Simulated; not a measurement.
The infrared spectrum computed for SrHfO3 (model cell, started as cubic perovskite with Hf in the octahedra), space group Pm-3m.

Computed with an electronic-structure code: DFT PBEsol, scalar-relativistic, plane waves, PAW; PAW set soft_1. Settings: cutoff 420 eV, 8×8×8 k-mesh, fixed occupations, PAW set soft 1. Spin-orbit coupling is left out, which can matter for the heavy elements here. The PAW files were made for PBE and serve the other functionals too. The starting cell was built on a prototype and not taken from a measurement, so the phase need not exist.

Transverse modes; imaginary modes are left out. Lines of the infrared spectrum (strongest = 100):

```csv
position (cm⁻¹),label,relative intensity
120,T2u,0.0
180,T1u,56
588,T1u,100
```

**Question.** Read off the main features.

5 atoms give 12 optical modes at Γ; symmetry groups them and decides which can show, and 2 distinct lines are stronger than 1 % of the strongest. The crystal has an inversion centre, so only odd (u) modes absorb infrared light. The strongest infrared line lies at 588 cm⁻¹ (T1u), followed by 180 (T1u).

The run (DFPT phonons, PBEsol, SrHfO3, 5 atoms, k-mesh 8×8×8, cutoff 420 eV) took 58 s on 8 threads of Intel Xeon at 2.70GHz, shared host.

[Logs are printed without paths, hosts, clocks, repeated set-up lines and the standing remarks that a program may print on its own settings, such as how far it seeks lower states.]

[Hosts, paths, dates, database ids (printed as entryN), source tags and the programs' standing remarks are cut or masked in the printed files.]
